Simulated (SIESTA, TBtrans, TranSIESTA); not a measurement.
# 2 layers of Ta in Cu(111), on the host's in-plane sites (relaxed at zero bias, lead layers held): electron transport, part 3 of 4

Which level of theory is enough for the transmission of 2 layers of Ta in Cu(111), on the host's in-plane sites (relaxed at zero bias, lead layers held)? The current runs along the third cell vector; the first and last atoms are layers of the leads.

SIESTA 5.4.2, TranSIESTA 5.4.2 and TBtrans 5.4.2; PBE, numerical atomic orbitals (DZP), PseudoDojo norm-conserving files converted to PSML; other levels are named step by step (the session's first sound run).

So far. Step 4 (The junction at zero bias): The cycle met its tolerances with 159 electrons missing, so this case is not a sound solution and its transmission is not used. The charge balance is the check that shows it. Step 5 (Self-consistent junction, 0 V, case periodic cell): Counted from each run's Fermi level, the end layer's on-site energies lie 0.060 eV from those of the bulk electrode, a step that scatters a little.

In doubt: a PseudoDojo file used here is known to give poor structures and forces (steps 6, 7, 8), which bears on pressures, cells, forces and phonons.

## 6. T(E) at 0 V

This step: PBE, numerical atomic orbitals (DZP), PseudoDojo norm-conserving files converted to PSML; Hamiltonian of the periodic cell between leads' self-energies (TBtrans 5.4.2).

T(E) comes from the Green function of the saved Hamiltonian with both leads attached, energy by energy.

TBT.fdf

```
TS.Voltage 0 eV
TBT.HS DEV.TSHS
%block TBT.k
  20 0 0 0.0
  0 20 0 0.0
  0 0 1 0.0
%endblock TBT.k
%block TBT.Contour.line
  from -0.62 eV to 0.62 eV
  delta 0.04 eV
  method mid-rule
%endblock TBT.Contour.line
TBT.T.Bulk true
TBT.DOS.Gf true
TBT.T.Eig 0
TBT.Elecs.Eta 0.0001 eV
%include DEV.fdf
```

Started as:

```bash
$ OMP_NUM_THREADS=1 mpirun -n 4 tbtrans TBT.fdf > periodic.tbt0.out
```

Output:

```text
[set-up: chosen lines alone; mixer, timer, moment and ruler lines and repeats of a warning are left out throughout]
                           *  WELCOME TO TBtrans  *
reinit: Reading from file TBT.fdf
reinit: System Label: DEV
tbt: Number of transport k-points = 202
tbt: Electronic temperature (reference)             =  300.0000 K
tbt: No applied bias
tbt:           >> Electrodes <<
tbt: >> Left
tbt:   Chemical shift                               =    0.000000 eV
tbt:   Electronic temperature                       =  300.000000 K
tbt:   Electrode self-energy imaginary Eta          =  0.1000E-03 eV
tbt: >> Right
tbt:   Chemical shift                               =    0.000000 eV
tbt:   Electronic temperature                       =  300.000000 K
tbt:   Electrode self-energy imaginary Eta          =  0.1000E-03 eV
ts:              >> TBtrans contour <<
 Left principal cell is perfect!
 Right principal cell is perfect!
Region (9): [A]-device
  [ 4 -- 12 ]
  [ 1 -- 3 ]
  [ 4 -- 5 ]
  [ 13 -- 15 ]
  [ 10 -- 12 ]
Region (4): [TRI] device region
tbt: [memory] sum of electrode and sparse: 5.242 MB
tbt: Estimated file size of DEV.TBT.nc: 6.891 MB
[...]
Currents (ensure entire Fermi function window):
Left -> Right, V [V] / I [A]:  0.00000     V /  0.00000     A
Left -> Right, V [V] / P [W]:  0.00000     V /  0.00000     W
```

Elapsed: 33 s, on 4 MPI ranks of Arm Neoverse V2, shared host; peak memory 0.18 GiB.

Numbers from this step:

```yaml
transmission_at_the_fermi_level: 0.3701
open_channels_of_the_lead: 0.8022
conductance: 0.3669 G₀
conductance_per_area: 4.96e14 S/m²
```

One spin. The transmission by energy, zero at the Fermi level:

```tsv
energy (eV)	transmission
-0.600	0.262
-0.560	0.281
-0.520	0.287
-0.480	0.297
-0.440	0.309
-0.400	0.316
-0.360	0.326
-0.320	0.327
-0.280	0.335
-0.240	0.358
-0.200	0.391
-0.160	0.401
-0.120	0.397
-0.080	0.418
-0.040	0.382
0.000	0.370
0.040	0.343
0.080	0.329
0.120	0.329
0.160	0.333
0.200	0.336
0.240	0.342
0.280	0.355
0.320	0.349
0.360	0.329
0.400	0.313
0.440	0.333
0.480	0.305
0.520	0.297
0.560	0.300
0.600	0.308
```

At the mean Fermi level; k in fractions of b1, b2. Transmission by k, the first 40 of 202 rows:

```tsv
k1	k2	weight	t
-0.45	-1.98e-17	0.005	0.4512
-0.4	3.68e-18	0.005	0.8891
-0.35	-1.00e-17	0.005	0.9703
-0.3	-6.07e-18	0.005	0.5297
-0.25	-3.05e-18	0.005	0.008312
-0.2	1.84e-18	0.005	0.7573
-0.15	-3.04e-18	0.005	0.1107
-0.1	9.21e-19	0.005	0.004625
-0.05	4.61e-19	0.005	1.35e-12
0	0	0.0025	3.67e-13
0.5	6.10e-18	0.0025	0.353
-0.45	0.05	0.005	0.1876
-0.4	0.05	0.005	0.2053
-0.35	0.05	0.005	0.9436
-0.3	0.05	0.005	0.8118
-0.25	0.05	0.005	0.9635
-0.2	0.05	0.005	0.9991
-0.15	0.05	0.005	0.04267
-0.1	0.05	0.005	0.03472
-0.05	0.05	0.005	2.05e-10
0	0.05	0.005	1.35e-12
0.05	0.05	0.005	1.35e-12
0.1	0.05	0.005	2.04e-10
0.15	0.05	0.005	0.03462
0.2	0.05	0.005	0.04266
0.25	0.05	0.005	0.9992
0.3	0.05	0.005	0.9638
0.35	0.05	0.005	0.8118
0.4	0.05	0.005	0.9436
0.45	0.05	0.005	0.205
0.5	0.05	0.005	0.188
-0.45	0.1	0.005	0.7416
-0.4	0.1	0.005	0.1869
-0.35	0.1	0.005	0.9223
-0.3	0.1	0.005	0.9138
-0.25	0.1	0.005	0.2694
-0.2	0.1	0.005	0.87
-0.15	0.1	0.005	0.03429
-0.1	0.1	0.005	0.001634
-0.05	0.1	0.005	0.03473
```

Mulliken DOS an atom, one spin over height of the atomic layer and energy from the Fermi level.

Ten even steps from '0' (0.08 states/eV) to '9' (1.36 states/eV), each cell a mean:
```
000010009
000000007
000000006
000110008
000000008
001121008
000000008
000000006
000000006
000110005
100110005
100220107
100330106
100330005
100220004
000110004
000110003
000110003
000110003
000000003
000000002
000110003
```
Columns: height of the atomic layer (Å) from 7.49 to 26.3 (not evenly spaced); rows upwards: energy from the Fermi level (eV) from -0.6 to 0.6.

One spin. The open channels of the lead by energy, zero at the Fermi level:

energy (eV), open channels of the lead and a bar from the least value:
```
   -0.600      0.712 
   -0.560      0.712 
   -0.480      0.727 ###
   -0.440      0.727 ###
   -0.360      0.727 ###
   -0.320      0.757 ########
   -0.240      0.802 ################
   -0.200      0.802 ################
   -0.160      0.802 ################
   -0.080      0.802 ################
   -0.040      0.802 ################
    0.000      0.802 ################
    0.040      0.802 ################
    0.080      0.802 ################
    0.160      0.787 ##############
    0.200      0.787 ##############
    0.240      0.787 ##############
    0.320      0.787 ##############
    0.360      0.787 ##############
    0.440      0.817 ###################
    0.480      0.817 ###################
    0.560      0.817 ###################
    0.600      0.877 ##############################
```

One spin; device region. The density of states, device by energy, zero at the Fermi level; read off at these points:

energy (eV), density of states, device (states/eV) and a bar from the least value:
```
   -0.600       1.93 #####
   -0.560       1.77 ##
   -0.520       1.67 
   -0.480       1.97 #####
   -0.440       2.00 ######
   -0.400       1.88 ####
   -0.360       1.73 #
   -0.320       1.74 #
   -0.280       1.81 ###
   -0.240       1.97 ######
   -0.200       2.41 ##############
   -0.160       3.16 ###########################
   -0.120       2.73 ###################
   -0.080       3.23 #############################
   -0.040       3.16 ###########################
    0.000       2.49 ###############
    0.040       2.31 ############
    0.080       2.25 ###########
    0.120       2.06 #######
    0.160       2.05 #######
    0.200       2.08 #######
    0.240       2.19 #########
    0.280       2.40 #############
    0.320       3.30 ##############################
    0.360       2.31 ############
    0.400       2.13 ########
    0.440       2.59 #################
    0.480       1.95 #####
    0.520       1.91 ####
    0.560       2.23 ##########
    0.600       2.59 #################
```

The conductance is 0.367 G0. The layers next to the electrodes carry up to 6.4 times the density of states of their neighbours, as a mean over the energy window, which a clean join to the bulk electrodes would not give, so these densities of states aren't the junction's own. In two junctions of this kind that were run again with their own Hamiltonian in the electrode layers, the excess vanished and the conductance moved by 4 and 5 % (one of them with a smaller broadening too); single k-points can move more. By hand: With G0 = 2e²/h = 77.48 µS, G = 0.367 × 77.48 µS = 28.4 µS, a resistance of 35.2 kΩ a cell. Per area that is a resistance of 0.00202 Ω µm², or 1.09 fΩ m² once the contact resistance of the lead's 0.8022 channels (thermal mean) is taken off.

## 7. Self-consistent junction, 0 V, case basis SZP, periodic cell

This step: PBE, numerical atomic orbitals (SZP), PseudoDojo norm-conserving files converted to PSML; periodic run of the junction (SIESTA 5.4.2).

Changed here: basis SZP, periodic cell. A smaller basis is cheaper as a rule and a larger one more complete; the conductance shows what that is worth. The electrode was run again at this level first.

DEV.fdf

```
SystemLabel DEV
NumberOfAtoms 15
NumberOfSpecies 2
%block ChemicalSpeciesLabel
  1 29 Cu
  2 73 Ta
%endblock ChemicalSpeciesLabel
LatticeConstant 1.0 Ang
%block LatticeVectors
  2.573869 0.000000 0.000000
  1.286934 2.229036 0.000000
  0.000000 0.000000 33.698601
%endblock LatticeVectors
AtomicCoordinatesFormat Ang
%block AtomicCoordinatesAndAtomicSpecies
  0.000000 0.000000 1.050777 1
  1.286934 0.743012 3.152332 1
  2.573869 1.486024 5.253887 1
  0.000004 0.000002 7.494677 1
  1.287059 0.743091 9.734554 1
  2.573867 1.486024 11.952823 1
  -0.000040 -0.000024 14.399868 2
  1.286926 0.743009 17.200765 2
  2.573907 1.486055 19.645558 1
  0.000404 0.000371 21.863503 1
  1.286973 0.743045 24.093342 1
  2.573873 1.486027 26.282589 1
  0.000000 0.000000 28.444714 1
  1.286934 0.743012 30.546269 1
  2.573869 1.486024 32.647824 1
%endblock AtomicCoordinatesAndAtomicSpecies
XC.Functional GGA
XC.Authors PBE
PAO.BasisSize SZP
PAO.EnergyShift 0.01 Ry
PAO.SplitNorm 0.15
Mesh.Cutoff 300 Ry
ElectronicTemperature 300 K
Spin non-polarized
MaxSCFIterations 200
SCF.MustConverge true
SCF.DM.Tolerance 0.0001
SCF.H.Tolerance 0.001 eV
SCF.Mixer.Method Pulay
SCF.Mixer.Weight 0.05
SCF.Mixer.History 10
WriteMullikenPop 1
%block kgrid.MonkhorstPack
  10 0 0 0.0
  0 10 0 0.0
  0 0 2 0.0
%endblock kgrid.MonkhorstPack
%block TS.Elecs
  Left
  Right
%endblock TS.Elecs
%block TS.Elec.Left
  HS ELEC.TSHS
  DM-init bulk
  chemical-potential Left
  semi-inf-direction -A3
  electrode-position 1
  bulk true
  Eta 0.0001 eV
  Out-of-core true
  tbt.Out-of-core false
%endblock TS.Elec.Left
%block TS.Elec.Right
  HS ELEC.TSHS
  DM-init bulk
  chemical-potential Right
  semi-inf-direction +A3
  electrode-position end -1
  bulk true
  Eta 0.0001 eV
  Out-of-core true
  tbt.Out-of-core false
%endblock TS.Elec.Right
%block TS.ChemPots
  Left
  Right
%endblock TS.ChemPots
%block TS.ChemPot.Left
  mu V/2
  contour.eq
    begin
      C-Left
      T-Left
    end
%endblock TS.ChemPot.Left
%block TS.Contour.C-Left
  part circle
  from -130.0 eV + V/2 to -10 kT + V/2
  points 40
  method g-legendre
%endblock TS.Contour.C-Left
%block TS.Contour.T-Left
  part tail
  from prev to inf
  points 10
  method g-fermi
%endblock TS.Contour.T-Left
%block TS.ChemPot.Right
  mu -V/2
  contour.eq
    begin
      C-Right
      T-Right
    end
%endblock TS.ChemPot.Right
%block TS.Contour.C-Right
  part circle
  from -130.0 eV - V/2 to -10 kT - V/2
  points 40
  method g-legendre
%endblock TS.Contour.C-Right
%block TS.Contour.T-Right
  part tail
  from prev to inf
  points 10
  method g-fermi
%endblock TS.Contour.T-Right
TS.Elecs.Neglect.Principal true
TS.Contours.Eq.Pole 2.5 eV
%block TS.Contours.nEq
  neq
%endblock TS.Contours.nEq
%block TS.Contour.nEq.neq
  part line
  from -|V|/2 - 5 kT to |V|/2 + 5 kT
  delta 0.02 eV
  method mid-rule
%endblock TS.Contour.nEq.neq
Diag.ParallelOverK true
SaveElectrostaticPotential true
DM.UseSaveDM true
SolutionMethod diagon
TS.HS.Save true
```

Started as:

```bash
$ OMP_NUM_THREADS=1 mpirun -n 4 siesta DEV.fdf > szp.scf0.out
```

Output:

```text
[...]
initatomlists: Number of atoms, orbitals, and projectors:     15   195   298
siesta: k-grid: Number of k-points = 116
Attempting to read DM from file... Failed...
InitMesh: MESH = 24 x 24 x 360 = 207360
[...]
iscf     Eharris(eV)        E_KS(eV)     FreeEng(eV)     dDmax    Ef(eV) dHmax(eV)
[...]
scf:   29   -70592.617379   -70592.617380   -70592.630487  0.000039 -1.534775  0.003729
   scf:   30   -70592.617375   -70592.617378   -70592.630488  0.000033 -1.534840  0.002918
   scf:   31   -70592.617370   -70592.617374   -70592.630488  0.000048 -1.534949  0.001467
   scf:   32   -70592.617372   -70592.617373   -70592.630488  0.000013 -1.535017  0.000822
[...]
SCF Convergence by DM+H criterion
max |DM_out - DM_in|         :     0.0000126124
max |H_out - H_in|      (eV) :     0.0008221143
SCF cycle converged after 32 iterations
siesta:         Total =  -70592.617373
siesta:         Fermi =      -1.535017
Job completed
```

Elapsed: 43 s, on 4 MPI ranks; peak memory 0.8 GiB.

Counted from each run's Fermi level, the end layer's on-site energies lie 0.083 eV from those of the bulk electrode, a step that scatters a little. The largest force on an atom between the electrode layers is 0.34 eV/Å.

## 8. Transmission at zero bias

This step: PBE, numerical atomic orbitals (SZP), PseudoDojo norm-conserving files converted to PSML; Hamiltonian of the periodic cell between leads' self-energies (TBtrans 5.4.2).

TBT.fdf is that of step 6.

Started as:

```bash
$ OMP_NUM_THREADS=1 mpirun -n 4 tbtrans TBT.fdf > szp.tbt0.out
```

Output:

```text
[set-up: chosen lines alone; mixer, timer, moment and ruler lines and repeats of a warning are left out throughout]
                           *  WELCOME TO TBtrans  *
reinit: Reading from file TBT.fdf
reinit: System Label: DEV
tbt: Number of transport k-points = 202
tbt: Electronic temperature (reference)             =  300.0000 K
tbt: No applied bias
tbt:           >> Electrodes <<
tbt: >> Left
tbt:   Chemical shift                               =    0.000000 eV
tbt:   Electronic temperature                       =  300.000000 K
[...]
tbt:   Electronic temperature                       =  300.000000 K
tbt:   Electrode self-energy imaginary Eta          =  0.1000E-03 eV
ts:              >> TBtrans contour <<
 Left principal cell is perfect!
 Right principal cell is perfect!
Region (9): [A]-device
  [ 4 -- 12 ]
  [ 1 -- 3 ]
  [ 4 -- 5 ]
  [ 13 -- 15 ]
  [ 10 -- 12 ]
Region (4): [TRI] device region
tbt: [memory] sum of electrode and sparse: 3.253 MB
tbt: Estimated file size of DEV.TBT.nc: 4.741 MB
[...]
Currents (ensure entire Fermi function window):
Left -> Right, V [V] / I [A]:  0.00000     V /  0.00000     A
Left -> Right, V [V] / P [W]:  0.00000     V /  0.00000     W
```

The job ended after 13 s (4 MPI ranks; peak memory 0.19 GiB).

One spin. Table of transmission by energy, zero at the Fermi level:

```tsv
energy (eV)	transmission
-0.600	0.255
-0.560	0.246
-0.520	0.247
-0.480	0.251
-0.440	0.277
-0.400	0.305
-0.360	0.306
-0.320	0.292
-0.280	0.280
-0.240	0.279
-0.200	0.289
-0.160	0.305
-0.120	0.329
-0.080	0.374
-0.040	0.357
0.000	0.327
0.040	0.312
0.080	0.301
0.120	0.283
0.160	0.272
0.200	0.264
0.240	0.257
0.280	0.265
0.320	0.253
0.360	0.257
0.400	0.263
0.440	0.261
0.480	0.271
0.520	0.272
0.560	0.269
0.600	0.267
```

The conductance is 0.331 G0, 9.9 % under that of the case periodic cell. The layers next to the electrodes carry up to 4.1 times the density of states of their neighbours, as a mean over the energy window, which a clean join to the bulk electrodes would not give, so these densities of states aren't the junction's own. In two junctions of this kind that were run again with their own Hamiltonian in the electrode layers, the excess vanished and the conductance moved by 4 and 5 % (one of them with a smaller broadening too); single k-points can move more. Per area that is a resistance of 0.00224 Ω µm², or 1.32 fΩ m² once the contact resistance of the lead's 0.8022 channels (thermal mean) is taken off.

## 9. Self-consistent junction, 0 V, case functional LDA, periodic cell

This step: LDA, numerical atomic orbitals (DZP), PseudoDojo norm-conserving files converted to PSML; periodic run of the junction (SIESTA 5.4.2).

Changed here: functional LDA, periodic cell. The functional moves the levels of the channel against the Fermi level. The electrode was run again at this level first.

Changes to DEV.fdf since step 7:

```diff
@@ -31,5 +31,5 @@
 %endblock AtomicCoordinatesAndAtomicSpecies
-XC.Functional GGA
-XC.Authors PBE
-PAO.BasisSize SZP
+XC.Functional LDA
+XC.Authors PW92
+PAO.BasisSize DZP
 PAO.EnergyShift 0.01 Ry
```

Started as:

```bash
$ OMP_NUM_THREADS=1 mpirun -n 4 siesta DEV.fdf > lda.scf0.out
```

Output:

```text
[...]
initatomlists: Number of atoms, orbitals, and projectors:     15   285   298
siesta: k-grid: Number of k-points = 116
Attempting to read DM from file... Failed...
InitMesh: MESH = 24 x 24 x 360 = 207360
[...]
iscf     Eharris(eV)        E_KS(eV)     FreeEng(eV)     dDmax    Ef(eV) dHmax(eV)
[...]
scf:   30   -70547.162415   -70547.162419   -70547.175112  0.000151 -1.812860  0.002310
   scf:   31   -70547.162417   -70547.162418   -70547.175112  0.000043 -1.812953  0.001961
   scf:   32   -70547.162415   -70547.162417   -70547.175112  0.000058 -1.812952  0.001081
   scf:   33   -70547.162417   -70547.162417   -70547.175112  0.000032 -1.812970  0.000560
[...]
SCF Convergence by DM+H criterion
max |DM_out - DM_in|         :     0.0000320574
max |H_out - H_in|      (eV) :     0.0005598770
SCF cycle converged after 33 iterations
siesta:         Total =  -70547.162417
siesta:         Fermi =      -1.812970
Job completed
```

Wall time 95 s (4 MPI ranks); peak memory 0.89 GiB.

Counted from each run's Fermi level, the end layer's on-site energies lie 0.062 eV from those of the bulk electrode, a step that scatters a little.

## 10. Transmission at zero bias

This step: LDA, numerical atomic orbitals (DZP), PseudoDojo norm-conserving files converted to PSML; Hamiltonian of the periodic cell between leads' self-energies (TBtrans 5.4.2).

TBT.fdf is that of step 8.

Started as:

```bash
$ OMP_NUM_THREADS=1 mpirun -n 4 tbtrans TBT.fdf > lda.tbt0.out
```

Output:

```text
[set-up: chosen lines alone; mixer, timer, moment and ruler lines and repeats of a warning are left out throughout]
                           *  WELCOME TO TBtrans  *
reinit: Reading from file TBT.fdf
reinit: System Label: DEV
tbt: Number of transport k-points = 202
tbt: Electronic temperature (reference)             =  300.0000 K
tbt: No applied bias
tbt:           >> Electrodes <<
tbt: >> Left
tbt:   Chemical shift                               =    0.000000 eV
tbt:   Electronic temperature                       =  300.000000 K
[...]
tbt:   Electronic temperature                       =  300.000000 K
tbt:   Electrode self-energy imaginary Eta          =  0.1000E-03 eV
ts:              >> TBtrans contour <<
 Left principal cell is perfect!
 Right principal cell is perfect!
Region (9): [A]-device
  [ 4 -- 12 ]
  [ 1 -- 3 ]
  [ 4 -- 5 ]
  [ 13 -- 15 ]
  [ 10 -- 12 ]
Region (5): [TRI] device region
tbt: [memory] sum of electrode and sparse: 5.281 MB
tbt: Estimated file size of DEV.TBT.nc: 6.891 MB
[...]
Currents (ensure entire Fermi function window):
Left -> Right, V [V] / I [A]:  0.00000     V /  0.00000     A
Left -> Right, V [V] / P [W]:  0.00000     V /  0.00000     W
```

The job ended after 33 s (4 MPI ranks; peak memory 0.2 GiB).

One spin. Table of transmission by energy, zero at the Fermi level:

energy (eV), transmission and a bar from the least value:
```
   -0.600      0.264 
   -0.560      0.280 ###
   -0.520      0.287 ####
   -0.480      0.304 #######
   -0.440      0.333 #############
   -0.400      0.332 ############
   -0.360      0.332 ############
   -0.320      0.329 ############
   -0.280      0.337 #############
   -0.240      0.359 #################
   -0.200      0.398 ########################
   -0.160      0.430 ##############################
   -0.120      0.429 ##############################
   -0.080      0.421 ############################
   -0.040      0.386 ######################
    0.000      0.379 #####################
    0.040      0.362 ##################
    0.080      0.334 #############
    0.120      0.328 ###########
    0.160      0.328 ############
    0.200      0.331 ############
    0.240      0.332 ############
    0.280      0.339 ##############
    0.320      0.351 ################
    0.360      0.343 ##############
    0.400      0.327 ###########
    0.440      0.325 ###########
    0.480      0.305 #######
    0.520      0.292 #####
    0.560      0.287 ####
    0.600      0.287 ####
```

The conductance is 0.376 G0, 2.5 % over that of the case periodic cell. The layers next to the electrodes carry up to 5.4 times the density of states of their neighbours, as a mean over the energy window, which a clean join to the bulk electrodes would not give, so these densities of states aren't the junction's own. In two junctions of this kind that were run again with their own Hamiltonian in the electrode layers, the excess vanished and the conductance moved by 4 and 5 % (one of them with a smaller broadening too); single k-points can move more. Per area that is a resistance of 0.00197 Ω µm², or 1.04 fΩ m² once the contact resistance of the lead's 0.7988 channels (thermal mean) is taken off.

(Part 3 of 4 ends here.)

[Logs are printed without paths, hosts, clocks, repeated set-up lines and the standing remarks that a program may print on its own settings, such as how far it seeks lower states.]

[Hosts, paths, dates, database ids (printed as entryN), source tags and the programs' standing remarks are cut or masked in the printed files.]

[The hand estimate by Mott's formula is printed only where it lies within 25 % of the full integral.]
